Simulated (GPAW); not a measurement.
# A GW chain in GPAW: GaN (honeycomb monolayer)

Wanted: ground state, empty states, screening and self-energy for GaN (honeycomb monolayer).

Calculated with GPAW 26.7.0; PBE and many-body steps on it, plane waves.

Report form: the programs' logs are mostly left out.

### Step 1. The structure

The cell holds 2 atoms: 1 Ga and 1 N. Cell: a = 2.965 Å, b = 2.965 Å, c = 11.400 Å, α = 90.0°, β = 90.0°, γ = 120.0°. Vacuum lies along c.

The start is a generated structure, not a measured one.

### Step 2. Relaxation

This step: GPAW 26.7.0; DFT, PBE, plane waves, PAW.

A relaxation at this level of theory: leftover forces would pass straight into the levels.

run.py reads:

```python
import json
import numpy as np
from gpaw.mpi import world
from ase import Atoms
from ase.constraints import FixSymmetry
from ase.filters import FrechetCellFilter
from ase.optimize import BFGS
from gpaw import GPAW, PW, FermiDirac

atoms = Atoms(['Ga', 'N'],
    cell=[[2.9648888402, 0.0000000000, 0.0000000000],
      [-1.4824444201, 2.5676690550, 0.0000000000],
      [0.0000000000, 0.0000000000, 11.4000000000]],
    scaled_positions=[[0.3333333333, 0.6666666667, 0.4824561404],
      [0.6666666667, 0.3333333333, 0.5175438596]],
    pbc=(True, True, False))
atoms.set_constraint(FixSymmetry(atoms))
atoms.calc = GPAW(mode=PW(700),
    xc='PBE',
    kpts={'size': (9, 9, 1), 'gamma': True},
    occupations=FermiDirac(0.02),
    convergence={'density': 1e-5},
    txt='relax.txt')
steps = []
opt = BFGS(FrechetCellFilter(atoms, mask=[1, 1, 0, 0, 0, 1]), logfile='bfgs.log')
opt.attach(lambda: steps.append([atoms.get_potential_energy(), atoms.cell[:], atoms.positions.copy(), atoms.get_forces()]))
converged = opt.run(fmax=0.03, steps=50)
res = {'converged': bool(converged), 'steps': steps, 'cell': atoms.cell[:], 'frac': atoms.get_scaled_positions()}

if world.rank == 0:
    with open('result.json', 'w') as f:
        json.dump(res, f, default=lambda x: x.tolist())
```

Command:

```console
$ mpirun -n 4 gpaw python run.py
```

It took 29 s on 4 MPI ranks of Arm Neoverse V1, shared host; peak memory 0.89 GiB.

Step by step:

```
step  energy less that of the first step (eV)  largest force (eV/Å)
   1                                   0.0000                0.5254
   2                                  -0.8244                0.7169
   3                                  -1.0691                1.0457
   4                                  -1.1419                0.9784
   5                                  -1.1920                0.7768
   6                                  -1.2462                0.4471
   7                                  -1.2854                0.1355
   8                                  -1.2923                0.0033
   9                                  -1.2918                0.0019
```

The atoms that moved most (Å):

```csv
atom,dx,dy,dz,length
Ga1,0.000,0.000,0.200,0.200
N2,0.000,0.000,-0.200,0.200
```

The relaxed structure:

```
Ga N
1.0
     3.26321    0.00000    0.00000
    -1.63160    2.82602    0.00000
     0.00000    0.00000   11.40000
Ga N
1 1
Direct
  0.33333 0.66667 0.50001
  0.66667 0.33333 0.49995
```

### Step 3. Ground state

The ground-state density comes first.

run.py reads:

```python
import json
import numpy as np
from gpaw.mpi import world
from ase import Atoms
from gpaw import GPAW, PW, FermiDirac

atoms = Atoms(['Ga', 'N'],
    cell=[[3.2632094483, 0.0000000000, 0.0000000000],
      [-1.6316047241, 2.8260222801, 0.0000000000],
      [0.0000000000, 0.0000000000, 11.4000000000]],
    scaled_positions=[[0.3333333333, 0.6666666667, 0.5000000000],
      [0.6666666667, 0.3333333333, 0.4999534460]],
    pbc=(True, True, False))
calc = GPAW(mode=PW(600),
    xc='PBE',
    kpts={'size': (12, 12, 1), 'gamma': True},
    occupations=FermiDirac(0.001),
    nbands=-7,
    convergence={'density': 1e-6, 'bands': -3},
    maxiter=100,
    txt='gs.txt')
atoms.calc = calc
res = {'energy': atoms.get_potential_energy()}
kpts = calc.get_ibz_k_points()
res['kpts'] = kpts
res['eigenvalues'] = [calc.get_eigenvalues(kpt=k) for k in range(len(kpts))]
res['n_electrons'] = calc.get_number_of_electrons()
calc.write('gs.gpw')

if world.rank == 0:
    with open('result.json', 'w') as f:
        json.dump(res, f, default=lambda x: x.tolist())
```

Command:

```console
$ mpirun -n 4 gpaw python run.py
```

Run time: 6.1 s. Hardware: 4 MPI ranks; peak memory 0.72 GiB.

This step gave:

* total energy: -11.11 eV
* gap: 1.888 eV
* k of the valence top: 0.3333, 0.3333, 0
* k of the conduction bottom: 0, 0, 0
* least direct gap: 2.386 eV

The gap is indirect, with the least direct gap 0.50 eV higher.

### Step 4. Empty states on the mesh, 12×12×1 mesh, 248 bands

The sums over transitions need many empty states on a uniform mesh; this step solves for them.

run.py reads:

```python
import json
import numpy as np
from gpaw.mpi import world
from gpaw import GPAW

calc = GPAW('gs.gpw').fixed_density(kpts={'size': (12, 12, 1), 'gamma': True},
    nbands=289,
    convergence={'bands': 248},
    txt='nscf.txt')
calc.write('full.gpw', mode='all')
res = {}
kpts = calc.get_ibz_k_points()
res['kpts'] = kpts
res['eigenvalues'] = [calc.get_eigenvalues(kpt=k) for k in range(len(kpts))]
res['n_electrons'] = calc.get_number_of_electrons()

if world.rank == 0:
    with open('result.json', 'w') as f:
        json.dump(res, f, default=lambda x: x.tolist())
```

Command:

```console
$ mpirun -n 4 gpaw python run.py
```

The job ended after 3.5 min (4 MPI ranks; peak memory 1.2 GiB; 14 min of CPU time).

Numbers from this step:

* gap: 1.888 eV
* k of the valence top: 0.3333, 0.3333, 0
* k of the conduction bottom: 0, 0, 0
* least direct gap: 2.386 eV
* k points computed: 19
* lowest point of the top converged band, above the valence top: 98.4340 eV

On this mesh the gap is 1.888 eV.

### Step 5. Screening and self-energy, 12×12×1 mesh, 110 bands, screening to 60 eV

G0W0 replaces the xc potential by the self-energy, built once from these orbitals. Only a window of levels is corrected, while the sums run over the empty bands that the input names.

This step: G0W0 on PBE, plane waves, PAW.

run.py reads:

```python
import json
import numpy as np
from gpaw.mpi import world
from gpaw.response.g0w0 import G0W0

gw = G0W0('full.gpw',
    filename='gw',
    kpts=[0, 9],
    bands=(2, 6),
    ecut=60,
    nbands=110,
    truncation='2D',
    integrate_gamma='sphere',
    q0_correction=True,
    frequencies={'type': 'nonlinear', 'domega0': 0.15, 'omega2': 15.0},
    eta=0.1,
    nblocksmax=True)
gw.calculate()
res = {mode: {k: v for k, v in r.items() if k != 'sigma_eskwn'}
       for mode, r in gw.all_results.items()}

if world.rank == 0:
    with open('result.json', 'w') as f:
        json.dump(res, f, default=lambda x: x.tolist())
```

Command:

```console
$ mpirun -n 4 gpaw python run.py
```

Run time: 2.9 min. Hardware: 4 MPI ranks; peak memory 2 GiB.

This step gave:

| Item | Value |
| --- | --- |
| G0W0 gap on the points computed | 4.028 eV |
| least direct G0W0 gap on the computed points | 4.406 eV |
| Z at the valence top | 0.7412 |
| Z at the conduction bottom | 0.8109 |
| starting gap on the mesh | 1.888 eV |
| k of the valence top | 0.3333, 0.3333, 0 |
| k of the conduction bottom | 0, 0, 0 |

The gap on the mesh goes from 1.89 eV to 4.03 eV, a correction of +2.14 eV.

Limits: finite bands, cutoff and mesh; no spin-orbit coupling. v1 is the top filled band, c1 the lowest empty one. The levels before and after the correction (eV, zero at the valence-band top of each column):

```
           conduction bottom  valence top
Kohn-Sham               1.89         0.00
     G0W0               4.03         0.00
```

|  | level | energy (eV) |
| --- | --- | --- |
| Kohn-Sham | Γ v2-v1 | -0.498 |
| Kohn-Sham | Γ c1 | 1.888 |
| Kohn-Sham | Γ c2 | 4.952 |
| Kohn-Sham | (0.333 0.333 0) v2 | -4.089 |
| Kohn-Sham | (0.333 0.333 0) v1 | 0.000 |
| Kohn-Sham | (0.333 0.333 0) c1 | 4.950 |
| Kohn-Sham | (0.333 0.333 0) c2 | 7.089 |
| G0W0 | Γ v2-v1 | -0.378 |
| G0W0 | Γ c1 | 4.028 |
| G0W0 | Γ c2 | 6.209 |
| G0W0 | (0.333 0.333 0) v2 | -4.264 |
| G0W0 | (0.333 0.333 0) v1 | 0.000 |
| G0W0 | (0.333 0.333 0) c1 | 6.975 |
| G0W0 | (0.333 0.333 0) c2 | 9.636 |

### Step 6. Where the time went

Times are wall times on 4 MPI ranks of Arm Neoverse V1, shared host, good to a factor of about two.

| step | time | share | memory (GiB) |
| --- | --- | --- | --- |
| relaxation | 29 s | 7 % | 0.89 |
| ground state | 6.1 s | 1 % | 0.72 |
| empty states on the mesh | 3.5 min | 50 % | 1.2 |
| screening and self-energy | 2.9 min | 42 % | 2.0 |

### Step 7. Results

| Property | Result |
| --- | --- |
| PBE gap | 1.89 eV, indirect |
| G0W0 gap on the mesh | 4.03 eV |
| GW settings | 12×12×1 mesh, 110 bands, screening to 60 eV, full frequency, Hilbert transform |
| known limits | not at the basis limit; no spin-orbit coupling |

What this shows: G0W0 moves the gap on the mesh from 1.89 eV to 4.03 eV (+2.14 eV), with Z of 0.74 and 0.81 at the edges. Only 2 of the mesh's irreducible points were corrected, so a valley elsewhere could overtake. Bands and cutoff are finite, so the gap is not at the basis limit. The miss can reach some tenths of an eV and take either sign; the mesh is an error of its own. These stock PAW sets were not made for GW; the filled d or f shell of Ga lies in the frozen core, which bears on start and correction. In the G0W0 run levels were corrected at 2 k points alone, so a gap called «on the mesh» is the least over those, and an edge elsewhere would be missed. The many-body steps are scalar-relativistic: spin-orbit coupling is not in them.

[Paths, hosts, dates, memory and timing lines, banners, echoed tables and standing remarks are left out of the program output.]

[Logs are printed without paths, hosts, clocks, repeated set-up lines and the standing remarks that a program may print on its own settings, such as how far it seeks lower states.]

[Runs of the session that timed out or met a known fault of the program may be left out.]

[Hosts, paths, dates, database ids (printed as entryN), source tags and the programs' standing remarks are cut or masked in the printed files.]
